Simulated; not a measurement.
# Stack of 1T-VSeTe under Y2NF2 MXene, shifted by a third of the diagonal in a perpendicular field

What dipole does a perpendicular field induce in the stack of 1T-VSeTe under Y2NF2 MXene, shifted by a third of the diagonal? A positive field points along +c.

Main program and level: unnamed code; plane-wave DFT, PBE+U-D4, built-in PAW.

Report form: the programs' logs are mostly left out.

## 1. Set-up

The cell holds 8 atoms: 1 Te, 1 V, 1 Se, 2 F, 2 Y and 1 N. Its edges and angles: a = 3.436 Å, b = 3.436 Å, c = 53.977 Å, α = 90.0°, β = 90.0°, γ = 120.0°. Regions: layer 1: 1T-VSeTe, 3 atoms (1 Te, 1 V and 1 Se); layer 2: Y2NF2 MXene, 5 atoms (2 F, 2 Y and 1 N). Vacuum lies along c.

## 2. Relaxing the slab

The starting cell is a guess, so the in-plane lattice and the atoms are relaxed first, with the slab cut off from its images along the normal.

File input.yaml:

```yaml
crystal:
  lattice:
    - [3.43563, 0.0, 0.0]
    - [-1.717815, 2.975342858, 0.0]
    - [0.0, 0.0, 53.9773463111]
  atoms:
    - { symbol: Te, position: [0.6666666667, 0.3333333333, 0.3936836738] }
    - { symbol: V, position: [0.0, 0.0, 0.4293661655], spin: 1.0 }
    - { symbol: Se, position: [0.3333333333, 0.6666666667, 0.4600456914] }
    - { symbol: F, position: [0.6666666667, 0.3333333333, 0.513771934] }
    - { symbol: "Y", position: [0.0, 0.0, 0.5351444353], spin: 1.0 }
    - { symbol: "N", position: [0.3333333333, 0.6666666667, 0.56004413] }
    - { symbol: "Y", position: [0.6666666667, 0.3333333333, 0.5849438248], spin: 1.0 }
    - { symbol: F, position: [0.0, 0.0, 0.6063163262] }
  periodic: [true, true, false]
magnetization:
  spin_polarized: true
kpoints:
  mp_grid: { grid: [12, 12, 1] }
hamiltonian:
  xc: pbe
  dispersion: d4
  hubbard: { sites: [{ species: V, l: d, u_eff: 4.0 }] }
scf:
  occupations: { method: fermi_dirac, width: 0.05 }
  convergence: { dr2_threshold: 1.0e-09 }
relax:
  f_tol: 0.004
  max_steps: 90
  cell: {}
output:
  write_potential: true
  write_density: true
  volumetric_format: npy
```

Launch:

```console
$ dft run input.yaml --threads 8 --pin off --max-ram 12288MiB --backend cpu --events-out ev --progress --plain --runs-dir out
```

Wall time 54 min (8 threads of Arm Neoverse N1, shared host); peak memory 6 GiB.

The steps of the relaxation:

| step | energy less that of the first step (eV) | largest force component (eV/Å) | volume (Å³) |
| --- | --- | --- | --- |
| 1 | 0.0000 | 1.3842 | 551.77 |
| 2 | -0.1780 | 0.7743 | 579.21 |
| 3 | -0.1079 | 1.0357 | 581.25 |
| 4 | -0.2224 | 0.0544 | 576.84 |
| 5 | -0.2348 | 0.1300 | 576.18 |
| 6 | -0.2421 | 0.1233 | 579.13 |
| 7 | -0.2438 | 0.0446 | 581.28 |
| 8 | -0.2437 | 0.0419 | 583.23 |
| 9 | -0.2436 | 0.0279 | 583.85 |
| 10 | -0.2436 | 0.0164 | 583.70 |
| 11 | -0.2436 | 0.0085 | 583.77 |
| 12 | -0.2436 | 0.0037 | 583.78 |
| 13* | -0.2614 | 0.0044 | 583.78 |
| 14 | -0.2609 | 0.0524 | 586.00 |
| 15 | -0.2610 | 0.0287 | 586.24 |
| 16 | -0.2610 | 0.0092 | 586.53 |
| 17 | -0.2610 | 0.0055 | 586.72 |
| 18 | -0.2609 | 0.0014 | 587.02 |
| 19* | -0.2621 | 0.0014 | 587.02 |
| 19* | -0.2621 | 0.0014 | 587.02 |

Relaxation steps marked * repeat the geometry before them on a plane-wave basis chosen anew for their cell, so energy and pressure can jump there. Relaxation step 3 was tried and not accepted.

| cell as run | before | after | change |
| --- | --- | --- | --- |
| a (Å) | 3.436 | 3.544 | +3.1 % |
| b (Å) | 3.436 | 3.544 | +3.1 % |

The atoms that moved most (Å, along periodic axes as changes of fractional coordinates times the final cell, across vacuum about the mean position):

| atom | dx | dy | dz | length |
| --- | --- | --- | --- | --- |
| V2 | 0.000 | 0.000 | 0.551 | 0.551 |
| Te1 | 0.000 | 0.000 | 0.514 | 0.514 |
| Se3 | 0.000 | 0.000 | 0.349 | 0.349 |
| Y7 | 0.000 | 0.000 | -0.348 | 0.348 |
| Y5 | 0.000 | 0.000 | -0.322 | 0.322 |
| N6 | 0.000 | 0.000 | -0.305 | 0.305 |
| F8 | 0.000 | 0.000 | -0.297 | 0.297 |
| F4 | 0.000 | 0.000 | -0.143 | 0.143 |

Numbers from this step:

- energy at zero smearing: -25068.2839 eV
- total moment: 1.873 μB
- site moments: -0.1297, 1.973, -0.1577, -0.002952, -4.94e-4, -2.50e-4, -3.07e-4, -5.63e-5 μB

Site moment by atom:

| atom | site moment (μB) |
| --- | --- |
| Te1 | -0.13 |
| V2 | 1.97 |
| Se3 | -0.16 |
| F4 | 0.00 |
| Y5 | 0.00 |
| N6 | 0.00 |
| Y7 | 0.00 |
| F8 | 0.00 |

The lattice constant a goes from 3.436 to 3.544 Å.

## 3. Atoms held, field 0

A sawtooth potential applies the field, turning back in the middle of the vacuum. With the dipole correction the typed value is the field outside the slab. The induced dipole is small, so the SCF threshold is tight.

The cell differs from the one that the last finished run ended in (c 53.977 → 28.666 Å).

File input.yaml:

```yaml
crystal:
  lattice:
    - [3.543690269, 0.0, 0.0]
    - [-1.7718451345, 3.0689257961, 0.0]
    - [0.0, 0.0, 28.6663164813]
  atoms:
    - { symbol: Te, position: [0.6666666667, 0.3333333333, 0.3139573236], spin: -0.13 }
    - { symbol: V, position: [0.0, 0.0, 0.3824189975], spin: 1.97 }
    - { symbol: Se, position: [0.3333333333, 0.6666666667, 0.4331371658], spin: -0.16 }
    - { symbol: F, position: [0.6666666667, 0.3333333333, 0.5171400917] }
    - { symbol: "Y", position: [0.0, 0.0, 0.5511579473] }
    - { symbol: "N", position: [0.3333333333, 0.6666666667, 0.5986347603] }
    - { symbol: "Y", position: [0.6666666667, 0.3333333333, 0.6440212392] }
    - { symbol: F, position: [0.0, 0.0, 0.6860426764] }
magnetization:
  spin_polarized: true
kpoints:
  mp_grid: { grid: [18, 18, 1] }
  band_path:
    path: [[0, 0, 0], [0.5, 0, 0], [0.33333333, 0.33333333, 0], [0, 0, 0]]
    npoints: 16
hamiltonian:
  xc: pbe
  dispersion: d4
  hubbard: { sites: [{ species: V, l: d, u_eff: 4.0 }] }
scf:
  occupations: { method: fermi_dirac, width: 0.02585 }
  convergence: { dr2_threshold: 1.0e-10 }
efield:
  axis: 3
  dipole_correction: true
  ramp_position: 0.97
  ramp_width: 0.06
  amplitude: 0
output:
  dos: { projected: true, e_range: [-6, 5] }
  bader: true
  write_potential: true
  write_density: true
  volumetric_format: npy
  elf: true
```

Elapsed: 23 min, on 8 threads; peak memory 6.3 GiB; 1.9 h of CPU time.

This step gave:

```yaml
energy_at_zero_smearing: -25068.2915 eV
total_moment: 1.848 μB
site_moments: -0.1395, 1.965, -0.1581, -0.002863, -1.96e-4, -3.50e-4, 1.34e-4, 8.42e-6 μB
work_function_upper_face: 2.712 eV
work_function_lower_face: 4.908 eV
dipole_along_the_normal: 0.1320 e·Å
step_between_the_vacuum_levels: -2.196 eV
```

Running mean over a fixed 2.5 Å (it still follows the layers) of the planar mean; the ramp of the sawtooth is left out. Table of electron's electrostatic potential energy less the Fermi level by z:

| z (Å) | electron's electrostatic potential energy less the Fermi level (eV) |
| --- | --- |
| 3.5 | 4.91 |
| 4.0 | 4.91 |
| 4.5 | 4.91 |
| 5.0 | 4.90 |
| 5.5 | 4.89 |
| 6.0 | 4.84 |
| 6.5 | 4.62 |
| 7.0 | 3.74 |
| 7.5 | 2.32 |
| 8.0 | 1.34 |
| 8.5 | -0.222 |
| 9.0 | -1.56 |
| 9.5 | -2.82 |
| 10.0 | -3.74 |
| 10.5 | -4.98 |
| 11.0 | -5.31 |
| 11.5 | -5.42 |
| 12.0 | -4.64 |
| 12.5 | -2.78 |
| 13.0 | -1.09 |
| 13.5 | -0.907 |
| 14.0 | -2.22 |
| 14.5 | -4.64 |
| 15.0 | -7.72 |
| 15.5 | -9.66 |
| 16.0 | -10.4 |
| 16.5 | -9.83 |
| 17.0 | -9.28 |
| 17.5 | -9.44 |
| 18.0 | -9.98 |
| 18.5 | -10.1 |
| 19.0 | -9.20 |
| 19.5 | -6.75 |
| 20.0 | -3.38 |
| 20.5 | -0.672 |
| 21.0 | 1.32 |
| 21.5 | 2.49 |
| 22.0 | 2.68 |
| 22.5 | 2.71 |
| 23.0 | 2.71 |
| 23.5 | 2.71 |
| 24.0 | 2.71 |
| 24.5 | 2.71 |
| 25.0 | 2.71 |
| 25.5 | 2.71 |

The density of states has structure finer than the step of the table below, so its rows give means over 0.2 eV, whole bins alone (the curve runs from -6 to 1.99 eV). Peaks (eV: height): total -4.48: 12.8, -4.40: 12.8, -3.99: 13.9, -3.85: 25.4, -3.11: 11.6, -2.94: 11.5, 1.33: 12.5; up -4.48: 8.50, -4.40: 7.43, -3.99: 7.45, -3.85: 12.1, -3.11: 11.1, -2.94: 11.0, 1.33: 11.5; down -4.43: 5.44, -4.13: 4.61, -4.04: 5.86, -3.99: 6.44, -3.85: 13.3, -3.68: 6.60, -1.70: 5.97.

The density of states by energy, zero at the Fermi level; means over each step; values in states/eV a cell:

| energy (eV) | total | up | down |
| --- | --- | --- | --- |
| -5.8 | 0 | 0 | 0 |
| -5.6 | 0.245 | 0.245 | 0 |
| -5.4 | 0.492 | 0.492 | 0 |
| -5.2 | 0.543 | 0.543 | 0 |
| -5.0 | 0.757 | 0.644 | 0.113 |
| -4.8 | 1.28 | 0.818 | 0.458 |
| -4.6 | 2.33 | 1.33 | 1.00 |
| -4.4 | 9.57 | 5.47 | 4.10 |
| -4.2 | 5.80 | 2.62 | 3.17 |
| -4.0 | 8.88 | 4.45 | 4.43 |
| -3.8 | 13.2 | 6.12 | 7.10 |
| -3.6 | 4.38 | 1.98 | 2.39 |
| -3.4 | 1.13 | 0.550 | 0.582 |
| -3.2 | 3.43 | 2.85 | 0.578 |
| -3.0 | 6.23 | 5.64 | 0.587 |
| -2.8 | 2.59 | 0.682 | 1.91 |
| -2.6 | 2.36 | 0.806 | 1.56 |
| -2.4 | 3.69 | 2.19 | 1.50 |
| -2.2 | 2.73 | 1.39 | 1.34 |
| -2.0 | 3.90 | 2.74 | 1.16 |
| -1.8 | 4.94 | 2.16 | 2.79 |
| -1.6 | 4.74 | 1.82 | 2.92 |
| -1.4 | 4.93 | 3.15 | 1.78 |
| -1.2 | 1.90 | 0.756 | 1.14 |
| -1.0 | 0.932 | 0.519 | 0.413 |
| -0.8 | 0.948 | 0.525 | 0.423 |
| -0.6 | 1.97 | 1.13 | 0.845 |
| -0.4 | 2.35 | 1.17 | 1.19 |
| -0.2 | 2.35 | 1.29 | 1.06 |
| 0.0 | 2.14 | 1.15 | 0.987 |
| 0.2 | 2.09 | 1.12 | 0.975 |
| 0.4 | 2.36 | 1.24 | 1.12 |
| 0.6 | 1.87 | 1.01 | 0.854 |
| 0.8 | 2.01 | 1.05 | 0.958 |
| 1.0 | 2.39 | 1.45 | 0.941 |
| 1.2 | 5.18 | 3.81 | 1.37 |
| 1.4 | 5.46 | 4.20 | 1.26 |
| 1.6 | 3.76 | 2.57 | 1.19 |
| 1.8 | 4.07 | 2.44 | 1.62 |

Projected DOS per atom over height of the atomic layer and energy from the Fermi level. Layers: Te V Se F Y N Y F from below.

Ten even steps from '0' (0.00 states/eV) to '9' (5.04 states/eV), each cell a mean:
```
02001020
03001020
01001010
00000010
00001010
10000010
10000010
10000000
10000000
22300000
32300000
21100000
11200000
13300000
11100000
10100510
10201910
11201510
00000000
00000000
00000000
00000000
```
Columns: height of the atomic layer (Å) from 9 to 19.7 (not evenly spaced); rows upwards: energy from the Fermi level (eV) from -5.96 to 1.96.

Projected DOS per atom, spin up over height of the atomic layer and energy from the Fermi level. Layers: Te V Se F Y N Y F from below.

Values in states/eV, 22 rows by 8 columns, each cell a mean:
```
0.22 0.74 0.27 0.02 0.37 0.08 0.54 0.03
0.28 1.85 0.29 0.02 0.41 0.08 0.58 0.03
0.29 0.94 0.16 0.02 0.39 0.05 0.48 0.02
0.13 0.10 0.08 0.02 0.24 0.03 0.34 0.02
0.18 0.11 0.09 0.02 0.29 0.04 0.40 0.03
0.27 0.14 0.11 0.02 0.24 0.02 0.31 0.02
0.37 0.18 0.12 0.02 0.20 0.01 0.25 0.02
0.29 0.17 0.09 0.01 0.09 0.00 0.11 0.01
0.24 0.26 0.19 0.00 0.00 0.00 0.00 0.00
0.66 1.00 0.86 0.01 0.02 0.00 0.00 0.00
0.56 0.94 0.65 0.01 0.01 0.00 0.00 0.00
0.66 0.80 0.31 0.01 0.01 0.00 0.00 0.00
0.33 0.54 0.41 0.01 0.01 0.00 0.00 0.00
0.56 1.80 0.92 0.02 0.02 0.01 0.00 0.00
0.40 0.80 0.50 0.01 0.01 0.00 0.00 0.00
0.16 0.33 0.30 0.05 0.21 1.36 0.25 0.03
0.37 0.34 0.36 0.12 0.47 2.60 0.51 0.09
0.56 0.50 0.58 0.11 0.33 1.46 0.38 0.09
0.16 0.35 0.31 0.01 0.02 0.08 0.02 0.01
0.12 0.26 0.19 0.01 0.00 0.00 0.00 0.00
0.11 0.18 0.12 0.01 0.00 0.00 0.00 0.00
0.00 0.00 0.00 0.00 0.00 0.00 0.00 0.00
```
Columns: height of the atomic layer (Å) from 9 to 19.7 (not evenly spaced); rows upwards: energy from the Fermi level (eV) from -5.96 to 1.96.

Projected DOS per atom, spin down over height of the atomic layer and energy from the Fermi level. Layers: Te V Se F Y N Y F from below.

Ten even steps from '0' (0.00 states/eV) to '9' (2.44 states/eV), each cell a mean:
```
01001020
00001020
00001010
00000010
00001010
10000010
10000010
10000000
10000000
31300000
41300000
10200000
10300000
10200000
00100000
20200510
20301910
10201610
00000000
00000000
00000000
00000000
```
Columns: height of the atomic layer (Å) from 9 to 19.7 (not evenly spaced); rows upwards: energy from the Fermi level (eV) from -5.96 to 1.96.

Deep bands are left out, so band numbers here count from the lowest band kept and differ from the log's. Electronic bands along the path, in eV, zero at the Fermi level; # counts the bands kept:

| point | up #16 | up #17 | up #18 | up #19 | down #14 | down #15 | down #16 | down #17 |
| --- | --- | --- | --- | --- | --- | --- | --- | --- |
| Γ | 0.73 | 1.01 | 1.17 | 1.17 | 0.90 | 1.18 | 1.18 | 1.50 |
| halfway | -1.32 | 0.02 | 0.71 | 1.05 | -1.43 | 0.01 | 0.36 | 1.61 |
| M | -1.34 | -0.69 | -0.30 | 1.30 | -1.73 | -0.70 | -0.31 | 1.76 |
| halfway | -1.27 | -0.93 | -0.03 | 1.34 | -1.84 | -1.71 | -0.04 | 2.21 |
| K | -1.41 | -1.21 | 1.11 | 1.33 | -2.20 | -1.69 | 1.15 | 1.50 |
| halfway | -1.39 | -0.01 | 0.54 | 0.72 | -1.46 | -0.58 | 0.54 | 0.72 |
| Γ | 0.73 | 1.01 | 1.17 | 1.17 | 0.90 | 1.18 | 1.18 | 1.50 |

Site moment by atom:

| atom | site moment (μB) |
| --- | --- |
| Te1 | -0.14 |
| V2 | 1.97 |
| Se3 | -0.16 |
| F4 | 0.00 |
| Y5 | 0.00 |
| N6 | 0.00 |
| Y7 | 0.00 |
| F8 | 0.00 |

Spin density in the ca plane at fractional y = 0.333, with atoms of Te and F and Y within 0.2 Å of it.

Ten even steps from '0' (-0.03 e/Å³) to '9' (0.12 e/Å³), each cell a mean:
```
00001234321111111111111111111111111111111111
11100122221111111111111111111111111111111111
11100012221111111111111111111111111111111111
11100122221111111111111111111111111111111111
00000123321111111111111111111111111111111111
10001345431111111111111111111111111111111111
11113587531001111111111111111111111111111111
11123698421001111111111111111111111111111111
11112466531001111111111111111111111111111111
```
Columns run along c (16.0 Å, from fractional 0.30 to 0.85 of the cell), rows up along a (3.5 Å). Atoms in or near the plane, at fractional coordinates: Te at (0.31, 0.67), F at (0.52, 0.67), Y at (0.64, 0.67).

Valence density in the ca plane at fractional y = 0.333, with atoms of Te and F and Y within 0.2 Å of it. It is the smooth field of the valence electrons, not physical close to the nuclei.

Ten steps, logarithmic in the rise over the least value, from '0' (0 e/Å³) to '9' (15 e/Å³), each cell a mean:
```
00000000000123343221111111100123211111123432
00000000000135786321100100001367521111246664
00000000000136998421100000001589731001356665
00000000000136897421100000001478631111256664
00000000000123564321111111001244321111235553
00000000000012232211112221100011111111122221
00000000000001111111222332210001122222211111
00000000000001111111222332210001122222211111
00000000000011222111122222110001122222211111
```
Columns run along c (16.0 Å, from fractional 0.13 to 0.69 of the cell), rows up along a (3.5 Å). Atoms in or near the plane, at fractional coordinates: Te at (0.31, 0.67), F at (0.52, 0.67), Y at (0.64, 0.67).

Electrostatic potential energy in the ca plane at fractional y = 0.333, with atoms of Te and F and Y within 0.2 Å of it. With pseudopotentials it is smooth inside the atoms' cores, unlike the true potential.

Ten even steps from '0' (-42 eV) to '9' (7 eV), each cell a mean:
```
99875557899999999999988888988644578999999999
99768975899999999998326899986200158999999999
99679995799999999995002899984000037899999999
99669995899999999996103899985000047899999999
99856756899999999999768888987411368999999999
99987678988899999999988788998766789999999999
99999999887888889999987678899988899999999999
99999999887788789999887667899998999999999999
99998889988888889999987778899888889999999999
```
Columns run along c (16.0 Å, from fractional 0.26 to 0.81 of the cell; values clipped at the 3rd and 97th percentile), rows up along a (3.5 Å). Atoms in or near the plane, at fractional coordinates: Te at (0.31, 0.67), F at (0.52, 0.67), Y at (0.64, 0.67).

The work function of the upper face is 2.71 eV.

## 4. Atoms held, field 0.1 V/Å

input.yaml, as its differences from that of step 3:

```diff
@@ -31,8 +31,6 @@
   dipole_correction: true
-  ramp_position: 0.97
-  ramp_width: 0.06
-  amplitude: 0
+  ramp_position: 0.944
+  ramp_width: 0.0881
+  amplitude: 0.1
 output:
-  dos: { projected: true, e_range: [-6, 5] }
-  bader: true
   write_potential: true
@@ -40,2 +38 @@
   volumetric_format: npy
-  elf: true
```

Wall time 20 min (8 threads); peak memory 6.4 GiB.

The dipole is 0.205 e·Å, 0.0726 e·Å from its value without field.

## 5. Atoms held, field -0.1 V/Å

input.yaml, as its differences from that of step 4:

```diff
@@ -33,3 +33,3 @@
   ramp_width: 0.0881
-  amplitude: 0.1
+  amplitude: -0.1
 output:
```

Elapsed: 16 min, on 8 threads; peak memory 6.3 GiB; 1.9 h of CPU time.

The dipole is 0.0594 e·Å, -0.0726 e·Å from its value without field.

## 6. Single point, field 0.5 V/Å

input.yaml, as its differences from that of step 5:

```diff
@@ -31,5 +31,5 @@
   dipole_correction: true
-  ramp_position: 0.944
-  ramp_width: 0.0881
-  amplitude: -0.1
+  ramp_position: 0.887
+  ramp_width: 0.202
+  amplitude: 0.5
 output:
```

Wall time 16 min (8 threads); peak memory 3.2 GiB.

The run was cut off at the time limit after its SCF cycle had converged; no result of it is taken.

The program's message: “Error: SIGTERM received: cancelled by the caller ahead of an NSCF pass, in an analysis behind the self-consistent cycle: that cycle's result was reported, and what else the deck asks for behind it is …”

## 7. Atoms held, field -0.3 V/Å

input.yaml, as its differences from that of step 6:

```diff
@@ -31,6 +31,8 @@
   dipole_correction: true
-  ramp_position: 0.887
-  ramp_width: 0.202
-  amplitude: 0.5
+  ramp_position: 0.9415
+  ramp_width: 0.0931
+  amplitude: -0.3
 output:
+  dos: { projected: true, e_range: [-6, 5] }
+  bader: true
   write_potential: true
@@ -38 +40,2 @@
   volumetric_format: npy
+  elf: true
```

Elapsed: 13 min, on 8 threads; peak memory 6.3 GiB.

The run was cut off at the time limit after its SCF cycle had converged; no result of it is taken.

## 8. Response, atoms held

This step: plane-wave DFT, PBE+U-D4, built-in PAW; response to a field along the normal, atoms held.

The dipoles give the slope, and the difference of two potentials shows where the field is screened.

This step gave:

```yaml
equivalent_conductor_thickness_p_eps_0ae: 12.08 Å
distance_between_the_outer_atoms: 10.67 Å
```

The dipole of the cell by applied field:

| applied field (V/Å) | dipole of the cell (e·Å) |
| --- | --- |
| -0.1000 | 0.0594 |
| 0.0000 | 0.132 |
| 0.1000 | 0.205 |

Table of total moment by applied field:

| applied field (V/Å) | total moment (μB) |
| --- | --- |
| -0.1000 | 1.85 |
| 0.0000 | 1.85 |
| 0.1000 | 1.85 |

(Continued in part 2 of 2.)

[Logs are printed without paths, hosts, clocks, repeated set-up lines and the standing remarks that a program may print on its own settings, such as how far it seeks lower states.]

[Hosts, paths, dates, database ids (printed as entryN), source tags and the programs' standing remarks are cut or masked in the printed files.]

[Maps of the electrostatic potential energy from the program leave out the sawtooth potential of an applied field or a dipole correction, so their vacuum need not be flat; planar profiles and work functions include it.]

[The density of states shown here was stored with 400 of the rows of the run's finer table, so its peaks can read low, often by over a quarter, or be missed, and its means over a window can be off by a tenth or more.]
